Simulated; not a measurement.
# Barriers and T(E) in SiC/TaN, part 2 of 3

Aim: where the metal's Fermi level sits in the semiconductor's gap in SiC/TaN, and what the stack passes. The semiconductor is SiC zinc blende(111), undoped, with its far face capped by hydrogen, and the metal is TaN rock salt(111), with SiC wurtzite(0001) between them (whole bilayers). After relaxation the nearest pair at the metal is N–Si at 1.77 Å, along the normal. The common net has a side of 3.097 Å, which strains the semiconductor by +0.0 %, the layer between by +0.2 % and the metal by -0.9 %, against typed lattice constants near PBE's. The first steps treat the bulk crystals alone.

PBE DFT, plane waves, PAW files (the session's first sound run).

So far, transmission at the Fermi level (a spin, zone mean): step 5 (T(E) from the semiconductor into the metal, atomic planes …) 8.5e-5. Also channels of the lower lead: step 5 0.00926.

**6. The contact's transmission, atomic planes in the barrier 16, gap between the electrodes 22.05 Å**

System of this step: SiC/TaN. The cell holds 45 atoms: 15 C, 15 Si, 7 N, 7 Ta and 1 H. Its edges and angles: a = 3.097 Å, b = 3.097 Å, c = 69.621 Å, α = 90.0°, β = 90.0°, γ = 120.0°. Regions: left electrode, 14 atoms (7 C and 7 Si); barrier, 16 atoms (8 C and 8 Si); right electrode, 14 atoms (7 N and 7 Ta). Vacuum lies along c.

A thicker layer between them.

File input.yaml:

```yaml
crystal:
  lattice:
    - [3.097, 0.0, 0.0]
    - [-1.5485, 2.6820806755, 0.0]
    - [0.0, 0.0, 69.6209602817]
  atoms:
    - { symbol: C, position: [0.66666667, 0.33333333, 0.1163442729] }
    - { symbol: Si, position: [0.0, 0.0, 0.1254235693] }
    - { symbol: C, position: [0.0, 0.0, 0.1526648352] }
    - { symbol: Si, position: [0.33333333, 0.66666667, 0.1617441317] }
    - { symbol: C, position: [0.33333333, 0.66666667, 0.1889853976] }
    - { symbol: Si, position: [0.66666667, 0.33333333, 0.198064694] }
    - { symbol: C, position: [0.66666667, 0.33333333, 0.22530596] }
    - { symbol: Si, position: [0.0, 0.0, 0.2343852564] }
    - { symbol: C, position: [0.0, 0.0, 0.2616265224] }
    - { symbol: Si, position: [0.33333333, 0.66666667, 0.2707058188] }
    - { symbol: C, position: [0.33333333, 0.66666667, 0.2979470848] }
    - { symbol: Si, position: [0.66666667, 0.33333333, 0.3070263812] }
    - { symbol: C, position: [0.66666667, 0.33333333, 0.3342752962] }
    - { symbol: Si, position: [0.0, 0.0, 0.3433124637] }
    - { symbol: C, position: [0.0, 0.0, 0.370576385] }
    - { symbol: Si, position: [0.33333333, 0.66666667, 0.3796733867] }
    - { symbol: C, position: [0.33333333, 0.66666667, 0.407020123] }
    - { symbol: Si, position: [0.0, 0.0, 0.4160982914] }
    - { symbol: C, position: [0.0, 0.0, 0.4434444923] }
    - { symbol: Si, position: [0.33333333, 0.66666667, 0.4525488063] }
    - { symbol: C, position: [0.33333333, 0.66666667, 0.4799162605] }
    - { symbol: Si, position: [0.0, 0.0, 0.4889944289] }
    - { symbol: C, position: [0.0, 0.0, 0.5163406298] }
    - { symbol: Si, position: [0.33333333, 0.66666667, 0.5254449438] }
    - { symbol: C, position: [0.33333333, 0.66666667, 0.5528123979] }
    - { symbol: Si, position: [0.0, 0.0, 0.5618905663] }
    - { symbol: C, position: [0.0, 0.0, 0.5892367673] }
    - { symbol: Si, position: [0.33333333, 0.66666667, 0.5983410813] }
    - { symbol: C, position: [0.33333333, 0.66666667, 0.6257085354] }
    - { symbol: Si, position: [0.0, 0.0, 0.6346299004] }
    - { symbol: "N", position: [0.0, 0.0, 0.6599981672] }
    - { symbol: Ta, position: [0.33333333, 0.66666667, 0.6772371494] }
    - { symbol: "N", position: [0.66666667, 0.33333333, 0.6958106723] }
    - { symbol: Ta, position: [0.0, 0.0, 0.7143238445] }
    - { symbol: "N", position: [0.33333333, 0.66666667, 0.7328370167] }
    - { symbol: Ta, position: [0.66666667, 0.33333333, 0.7513501889] }
    - { symbol: "N", position: [0.0, 0.0, 0.7698633612] }
    - { symbol: Ta, position: [0.33333333, 0.66666667, 0.7883765334] }
    - { symbol: "N", position: [0.66666667, 0.33333333, 0.8068897056] }
    - { symbol: Ta, position: [0.0, 0.0, 0.8254028778] }
    - { symbol: "N", position: [0.33333333, 0.66666667, 0.84391605] }
    - { symbol: Ta, position: [0.66666667, 0.33333333, 0.8624292222] }
    - { symbol: "N", position: [0.0, 0.0, 0.8809423944] }
    - { symbol: Ta, position: [0.33333333, 0.66666667, 0.8994555667] }
    - { symbol: H, position: [0.66666667, 0.33333333, 0.1005444333] }
kpoints:
  mp_grid: { grid: [12, 12, 1] }
scf:
  occupations: { method: fermi_dirac, width: 0.1 }
  max_iter: 150
hamiltonian:
  xc: pbe
efield:
  axis: 3
  dipole_correction: true
output:
  transmission:
    kmesh: [18, 18]
    e_range: [-2.5, 2.5]
    de: 0.05
    leads: [[5, 7], [37, 39]]
  dos: { projected: true, e_range: [-6, 5], de: 0.05 }
  write_potential: true
  write_density: true
  volumetric_format: npy
```

Launch:

```console
dft run input.yaml --threads 4 --pin off --max-ram 10240MiB --backend cpu --events-out ev --progress --plain --runs-dir out
```

The job ended after 3.6 min (4 threads of Arm Neoverse V2, shared host; peak memory 3.4 GiB; 14 min of CPU time).

Numbers from this step:

- free energy: -85547.7921 eV
- Fermi energy: 10.75 eV
- transmission at the Fermi level (a spin, zone mean): 1.51e-7
- potential step in the lower lead: 71.5 meV

One spin. Transmission, zone mean against energy, zero at the Fermi level:

energy (eV), transmission, zone mean and a bar:
```
    -2.50      0.042 ######
    -2.45      0.057 ########
    -2.35      0.040 ######
    -2.15      0.026 ####
    -2.05      0.037 #####
    -2.00      0.018 ###
    -1.80      0.008 #
    -1.65      0.002 
    -1.45      0.000 
    -1.30      0.000 
    -1.10      0.000 
    -0.95      0.000 
    -0.80      0.000 
    -0.60      0.000 
    -0.45      0.000 
    -0.25      0.000 
    -0.10      0.000 
     0.00      0.000 
     0.10      0.000 
     0.25      0.000 
     0.45      0.000 
     0.60      0.000 
     0.80      0.000 
     0.95      0.000 
     1.10      0.000 
     1.30      0.001 
     1.45      0.006 #
     1.65      0.008 #
     1.80      0.028 ####
     2.00      0.106 ################
     2.10      0.151 ######################
     2.15      0.084 ############
     2.35      0.190 ############################
     2.40      0.205 ##############################
     2.50      0.171 #########################
```

One spin. The open channels, zone mean by energy, zero at the Fermi level:

| energy (eV) | lower lead | upper lead |
| --- | --- | --- |
| -2.400 | 0.972 | 0.880 |
| -2.200 | 0.676 | 1.01 |
| -2.000 | 0.472 | 1.07 |
| -1.800 | 0.306 | 1.15 |
| -1.600 | 0.157 | 1.26 |
| -1.400 | 0 | 1.39 |
| -1.200 | 0 | 1.44 |
| -1.000 | 0 | 1.48 |
| -0.800 | 0 | 1.59 |
| -0.600 | 0 | 1.74 |
| -0.400 | 0 | 1.76 |
| -0.200 | 0 | 1.83 |
| 0.000 | 0.00926 | 1.74 |
| 0.200 | 0.0648 | 1.80 |
| 0.400 | 0.102 | 1.90 |
| 0.600 | 0.139 | 1.97 |
| 0.800 | 0.176 | 2.21 |
| 1.000 | 0.269 | 2.17 |
| 1.200 | 0.306 | 2.41 |
| 1.400 | 0.343 | 2.60 |
| 1.600 | 0.472 | 2.73 |
| 1.800 | 0.528 | 2.89 |
| 2.000 | 0.602 | 2.55 |
| 2.200 | 0.639 | 2.59 |
| 2.400 | 0.769 | 2.43 |

Transmission over k1 and k2. At 0.0000 eV from the Fermi level.

Ten even steps from '_' (0.00 × 1e-5) to '@' (1.63 × 1e-5):
```
____________________________________
____________________________________
____________________________________
____________________________________
____________________________________
____________________________________
____________________________________
____________________________________
@@__________________________________
____________________________________
____________________________________
____________________________________
____________________________________
____________________________________
____________________________________
____________________________________
____________________________________
@@________________@@________________
```
Columns: k1 (b1) from -0.5 to 0.444; rows upwards: k2 (b2) from -0.5 to 0.444.

Projected DOS an atom over height of the atomic layer and energy from the Fermi level. Layers: H C Si C Si C Si C Si C Si C Si C Si C Si C Si C Si C Si C Si C Si C Si C Si N Ta N Ta N Ta N Ta N Ta N Ta N Ta; projections on atoms miss part of the total, and the computed bands can run out at the top of the range; a column is the mean of 3 neighbouring layers, the last of those left over.

Ten even steps from '_' (0.00 states/eV) to '@' (1.21 states/eV), each cell a mean:
```
::::::..::::::::--::--==++==++
::::--::::::::..::..::--==--++
::::::::::::::::--::----==--==
..::::::::::::::::..++++%%++++
............::..::::++==%%++%%
__....__....::::::..==**@@**@@
________..........__--++@@++@@
____________________--==**==%%
____________________::::==--++
____________________::::--::++
____________________::::--::++
____________________..::--::++
____________________....::::==
........____________....::..==
..--::--..::..::..::__..::..--
::++--==----::--::==..__....::
::++--==--++==**==**--....__..
::++==++--++==++====--..______
::++==++--==--==--====..______
::==--==--==--==--====......__
::--::------::--::----::::::::
--::::--::--::--::::====--++==
```
Columns: height of the atomic layer (Å) from 7.94 to 61.3 (not evenly spaced); rows upwards: energy from the Fermi level (eV) from -6 to 5.

The semiconductor's channels close between -1.50 and -0.05 eV. In the worse lead the potential repeats within 72 meV, which the program flags as too much for a lead, so a field runs through the lead, as a polar stacking gives, or the lead is short. At one or more of this run's solves the program warned of density in the dipole ramp over its bound, where dipole, forces and levels can be off.

**7. The first cell with another functional, cutoff 500 eV**

This step: r2SCAN DFT, plane waves, PAW files; ballistic transmission by layer matching between semi-infinite leads.

System of this step: SiC/TaN. The cell holds 37 atoms: 11 C, 11 Si, 7 N, 7 Ta and 1 H. Its edges and angles: a = 3.097 Å, b = 3.097 Å, c = 59.471 Å, α = 90.0°, β = 90.0°, γ = 120.0°. Regions: left electrode, 14 atoms (7 C and 7 Si); barrier, 8 atoms (4 C and 4 Si); right electrode, 14 atoms (7 N and 7 Ta). Vacuum lies along c.

r2SCAN opens the gap somewhat, so the first cell is run again with it to see how the barriers share the change.

File input.yaml:

```yaml
crystal:
  lattice:
    - [3.097, 0.0, 0.0]
    - [-1.5485, 2.6820806755, 0.0]
    - [0.0, 0.0, 59.4707620985]
  atoms:
    - { symbol: C, position: [0.66666667, 0.33333333, 0.1362013822] }
    - { symbol: Si, position: [0.0, 0.0, 0.1468302915] }
    - { symbol: C, position: [0.0, 0.0, 0.1787209724] }
    - { symbol: Si, position: [0.33333333, 0.66666667, 0.1893498817] }
    - { symbol: C, position: [0.33333333, 0.66666667, 0.2212405625] }
    - { symbol: Si, position: [0.66666667, 0.33333333, 0.2318694718] }
    - { symbol: C, position: [0.66666667, 0.33333333, 0.2637601527] }
    - { symbol: Si, position: [0.0, 0.0, 0.274389062] }
    - { symbol: C, position: [0.0, 0.0, 0.3062797429] }
    - { symbol: Si, position: [0.33333333, 0.66666667, 0.3169086521] }
    - { symbol: C, position: [0.33333333, 0.66666667, 0.348799333] }
    - { symbol: Si, position: [0.66666667, 0.33333333, 0.3594282423] }
    - { symbol: C, position: [0.66666667, 0.33333333, 0.3913278778] }
    - { symbol: Si, position: [0.0, 0.0, 0.4019074678] }
    - { symbol: C, position: [0.0, 0.0, 0.4338246707] }
    - { symbol: Si, position: [0.33333333, 0.66666667, 0.4444743071] }
    - { symbol: C, position: [0.33333333, 0.66666667, 0.4764884595] }
    - { symbol: Si, position: [0.0, 0.0, 0.4871160482] }
    - { symbol: C, position: [0.0, 0.0, 0.5191295739] }
    - { symbol: Si, position: [0.33333333, 0.66666667, 0.5297877707] }
    - { symbol: C, position: [0.33333333, 0.66666667, 0.5618261769] }
    - { symbol: Si, position: [0.0, 0.0, 0.5722701998] }
    - { symbol: "N", position: [0.0, 0.0, 0.6019682065] }
    - { symbol: Ta, position: [0.33333333, 0.66666667, 0.6221494595] }
    - { symbol: "N", position: [0.66666667, 0.33333333, 0.6438930265] }
    - { symbol: Ta, position: [0.0, 0.0, 0.6655659424] }
    - { symbol: "N", position: [0.33333333, 0.66666667, 0.6872388584] }
    - { symbol: Ta, position: [0.66666667, 0.33333333, 0.7089117743] }
    - { symbol: "N", position: [0.0, 0.0, 0.7305846902] }
    - { symbol: Ta, position: [0.33333333, 0.66666667, 0.7522576062] }
    - { symbol: "N", position: [0.66666667, 0.33333333, 0.7739305221] }
    - { symbol: Ta, position: [0.0, 0.0, 0.795603438] }
    - { symbol: "N", position: [0.33333333, 0.66666667, 0.817276354] }
    - { symbol: Ta, position: [0.66666667, 0.33333333, 0.8389492699] }
    - { symbol: "N", position: [0.0, 0.0, 0.8606221858] }
    - { symbol: Ta, position: [0.33333333, 0.66666667, 0.8822951018] }
    - { symbol: H, position: [0.66666667, 0.33333333, 0.1177048982] }
kpoints:
  mp_grid: { grid: [12, 12, 1] }
scf:
  occupations: { method: fermi_dirac, width: 0.1 }
  max_iter: 150
hamiltonian:
  xc: r2scan
efield:
  axis: 3
  dipole_correction: true
output:
  transmission:
    kmesh: [18, 18]
    e_range: [-2.5, 2.5]
    de: 0.05
    leads: [[5, 7], [29, 31]]
  dos: { projected: true, e_range: [-6, 5], de: 0.05 }
  write_potential: true
  write_density: true
  volumetric_format: npy
```

Run time: 4.1 min. Hardware: 4 threads; peak memory 4 GiB.

Numbers from this step:

| Property | Result |
| --- | --- |
| free energy | -82136.9904 eV |
| Fermi energy | 10.83 eV |
| transmission at the Fermi level (a spin, zone mean) | 5.93e-5 |
| potential step in the lower lead | 57.3 meV |
| potential step in the upper lead | 74.1 meV |

One spin. Table of transmission, zone mean by energy, zero at the Fermi level:

| energy (eV) | transmission, zone mean |
| --- | --- |
| -2.400 | 0.0117 |
| -2.200 | 0.0141 |
| -2.000 | 0.00174 |
| -1.800 | 1.9e-4 |
| -1.600 | 0 |
| -1.400 | 0 |
| -1.200 | 0 |
| -1.000 | 0 |
| -0.800 | 0 |
| -0.600 | 0 |
| -0.400 | 0 |
| -0.200 | 0 |
| 0.000 | 5.9e-5 |
| 0.200 | 3.9e-4 |
| 0.400 | 4.7e-4 |
| 0.600 | 9.2e-4 |
| 0.800 | 9.7e-4 |
| 1.000 | 0.00106 |
| 1.200 | 0.00153 |
| 1.400 | 0.00232 |
| 1.600 | 0.00722 |
| 1.800 | 0.0200 |
| 2.000 | 0.0596 |
| 2.200 | 0.141 |
| 2.400 | 0.156 |

One spin. Table of open channels, zone mean by energy, zero at the Fermi level:

| energy (eV) | lower lead | upper lead |
| --- | --- | --- |
| -2.400 | 0.509 | 0.917 |
| -2.200 | 0.380 | 1.01 |
| -2.000 | 0.194 | 1.11 |
| -1.800 | 0.0463 | 1.11 |
| -1.600 | 0 | 1.30 |
| -1.400 | 0 | 1.35 |
| -1.200 | 0 | 1.48 |
| -1.000 | 0 | 1.56 |
| -0.800 | 0 | 1.59 |
| -0.600 | 0 | 1.74 |
| -0.400 | 0 | 1.76 |
| -0.200 | 0 | 1.83 |
| 0.000 | 0.00926 | 1.74 |
| 0.200 | 0.0648 | 1.78 |
| 0.400 | 0.0648 | 1.90 |
| 0.600 | 0.139 | 1.95 |
| 0.800 | 0.176 | 2.17 |
| 1.000 | 0.213 | 2.10 |
| 1.200 | 0.306 | 2.32 |
| 1.400 | 0.343 | 2.58 |
| 1.600 | 0.398 | 2.60 |
| 1.800 | 0.509 | 2.74 |
| 2.000 | 0.565 | 2.51 |
| 2.200 | 0.602 | 2.46 |
| 2.400 | 0.639 | 2.31 |

Transmission over k1 and k2. At 0.0000 eV from the Fermi level.

Values in units of 1e-3, 12 rows by 16 columns, each cell a mean:
```
0.0 0.0 0.0 0.0 0.0 0.0 0.0 0.0 0.0 0.0 0.0 0.0 0.0 0.0 0.0 0.0
0.0 0.0 0.0 0.0 0.0 0.0 0.0 0.0 0.0 0.0 0.0 0.0 0.0 0.0 0.0 0.0
0.0 0.0 0.0 0.0 0.0 0.0 0.0 0.0 0.0 0.0 0.0 0.0 0.0 0.0 0.0 0.0
0.0 0.0 0.0 0.0 0.0 0.0 0.0 0.0 0.0 0.0 0.0 0.0 0.0 0.0 0.0 0.0
0.0 0.0 0.0 0.0 0.0 0.0 0.0 0.0 0.0 0.0 0.0 0.0 0.0 0.0 0.0 0.0
3.8 0.0 0.0 0.0 0.0 0.0 0.0 0.0 0.0 0.0 0.0 0.0 0.0 0.0 0.0 0.0
0.0 0.0 0.0 0.0 0.0 0.0 0.0 0.0 0.0 0.0 0.0 0.0 0.0 0.0 0.0 0.0
0.0 0.0 0.0 0.0 0.0 0.0 0.0 0.0 0.0 0.0 0.0 0.0 0.0 0.0 0.0 0.0
0.0 0.0 0.0 0.0 0.0 0.0 0.0 0.0 0.0 0.0 0.0 0.0 0.0 0.0 0.0 0.0
0.0 0.0 0.0 0.0 0.0 0.0 0.0 0.0 0.0 0.0 0.0 0.0 0.0 0.0 0.0 0.0
0.0 0.0 0.0 0.0 0.0 0.0 0.0 0.0 0.0 0.0 0.0 0.0 0.0 0.0 0.0 0.0
3.8 0.0 0.0 0.0 0.0 0.0 0.0 0.0 3.8 0.0 0.0 0.0 0.0 0.0 0.0 0.0
```
Columns: k1 (b1) from -0.5 to 0.444; rows upwards: k2 (b2) from -0.5 to 0.444.

(Continued in part 3 of 3.)

[Logs are printed without paths, hosts, clocks, repeated set-up lines and the standing remarks that a program may print on its own settings, such as how far it seeks lower states.]

[Hosts, paths, dates, database ids (printed as entryN), source tags and the programs' standing remarks are cut or masked in the printed files.]
